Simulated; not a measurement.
# Settings and their price: Ge, the end x = 1 of the diamond Si-Ge line (64 atoms)

The cell holds 64 atoms: 64 Ge. Cell: a = 11.520 Å, b = 11.520 Å, c = 11.520 Å, α = 90.0°, β = 90.0°, γ = 90.0°. It derives from Ge. Diamond Si-Ge: 64 atoms, 64 of 64 Si sites given to Ge at random, cell and internal coordinates interpolated linearly between the end members (Vegard's rule); not relaxed, displaced by a Gaussian of 0.02 Å. Lattice constants are starting values near those of PBE.

Geometry: as built.

Reference run: Kohn-Sham DFT, PBE, PAW (set soft_2), plane waves, cutoff 420 eV, Γ point, fermi-dirac smearing of 0.025 eV.

| Quantity | Value |
| --- | --- |
| r.m.s. force component | 0.2232 eV/Å |
| pressure | 2.195 GPa |
| SCF cycles | 13 |
| time | 29 s on 4 threads of Intel Xeon Platinum 8488C (Sapphire Rapids), shared host |

Variants, in no order:
A. functional HSE06
B. functional PBEsol
C. functional r2SCAN (500 eV)
D. functional LDA

Q: Order the variants from the smallest to the largest r.m.s. change of the forces.

C, B, D, A.

| variant | Δ force, r.m.s. (meV/Å) | share of r.m.s. force (%) |
| --- | --- | --- |
| C. functional r2SCAN (500 eV) | 17.7 | 7.93 |
| B. functional PBEsol | 34.3 | 15.4 |
| D. functional LDA | 56.5 | 25.3 |
| A. functional HSE06 | 88.2 | 39.5 |

[Hosts, paths, dates, database ids (printed as entryN), source tags and the programs' standing remarks are cut or masked in the printed files.]
